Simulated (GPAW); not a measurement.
Consider InAs (zinc-blende (AlAs)1-x(InAs)x, x = 1, F-43m).

```xyz
16
Lattice="0.0000 6.0580 6.0580 6.0580 0.0000 6.0580 6.0580 6.0580 0.0000" Properties=species:S:1:pos:R:3 pbc="T T T"
In    0.0000    0.0000    0.0000
As    1.5145    1.5145    1.5145
In    3.0290    3.0290    0.0000
As    4.5435    4.5435    1.5145
In    3.0290    0.0000    3.0290
As    4.5435    1.5145    4.5435
In    6.0580    3.0290    3.0290
As    7.5725    4.5435    4.5435
In    0.0000    3.0290    3.0290
As    1.5145    4.5435    4.5435
In    3.0290    6.0580    3.0290
As    4.5435    7.5725    4.5435
In    3.0290    3.0290    6.0580
As    4.5435    4.5435    7.5725
In    6.0580    6.0580    6.0580
As    7.5725    7.5725    7.5725
```

Absorber: atom 2, with 4 In at 2.62 Å (tetrahedral). Method: GPAW, PBE, excited-electron core hole (neutral cell), 16-atom cell with 8.6 Å between holes, 4×4×4 k points, dipole transitions, Gaussian full width 2.14 eV up to 4 eV, rising linearly to 3.5 eV at 25 eV.

Question: Where do the maxima of the As K edge fall?

Main maxima up to 27 eV above the zero (height): 3.2 eV (1.52), 12.4 eV (0.89) and 21.6 eV (1.01). A K edge sees empty p states on the absorber. 

The As K spectrum (energy from the lowest empty level; intensity scaled to a mean of 1 over the first 20 eV):

```
E (eV)  intensity
  -2.0       0.02
  -1.4       0.09
  -0.8       0.28
  -0.2       0.61
   0.4       1.00
   1.0       1.27
   1.6       1.37
   2.2       1.43
   2.8       1.50
   3.4       1.52
   4.0       1.45
   4.6       1.39
   5.2       1.37
   5.8       1.34
   6.4       1.26
   7.0       1.15
   7.6       0.99
   8.2       0.80
   8.8       0.66
   9.4       0.62
  10.0       0.66
  10.6       0.74
  11.2       0.82
  11.8       0.87
  12.4       0.89
  13.0       0.88
  13.6       0.86
  14.2       0.84
  14.8       0.83
  15.4       0.80
  16.0       0.77
  16.6       0.73
  17.2       0.73
  17.8       0.77
  18.4       0.84
  19.0       0.91
  19.6       0.95
  20.2       0.98
  20.8       1.00
  21.4       1.01
  22.0       1.00
  22.6       0.97
  23.2       0.90
  23.8       0.84
  24.4       0.78
  25.0       0.77
  25.6       0.80
  26.2       0.87
  26.8       0.97
  27.4       1.05
  28.0       1.11
```

The script folds with a Gaussian, whereas the core hole's own line is a Lorentzian, so the onset is too steep and the first peak too high. The unit cell's mesh shows no gap over 0.35 eV. That is right for a metallic compound; for a small-gap or correlated insulator it would be the fault of the functional or of the assumed magnetic order, and the hole would be screened too well.

Measured cost of the runs behind these results (GPAW, PBE, InAs, 16 atoms, cutoff 400 eV), all on 4 MPI ranks of Arm Neoverse V2, shared host:

| run | k-mesh | spectrum's k-mesh | empty bands | core hole | wall time |
| --- | --- | --- | --- | --- | --- |
| SCF | 4×4×4 | – | – | – | 72 s |
| core-level spectrum | 3×3×3 | 4×4×4 | 227 | XCH | 4.9 min |

[Banner, clock and machine lines of the logs are left out without a mark of their own.]

[Logs are printed without paths, hosts, clocks, repeated set-up lines and the standing remarks that a program may print on its own settings, such as how far it seeks lower states.]

[Hosts, paths, dates, database ids (printed as entryN), source tags and the programs' standing remarks are cut or masked in the printed files.]

[Lists of maxima count a maximum above −3 eV only where it reaches 4 % of the highest in the window and stands out from its surroundings by 2 % of it (1.5 % where it reaches 55 %); shoulders and weaker maxima are passed over, and of the rest the first, up to two pre-edge ones and the few strongest are named.]
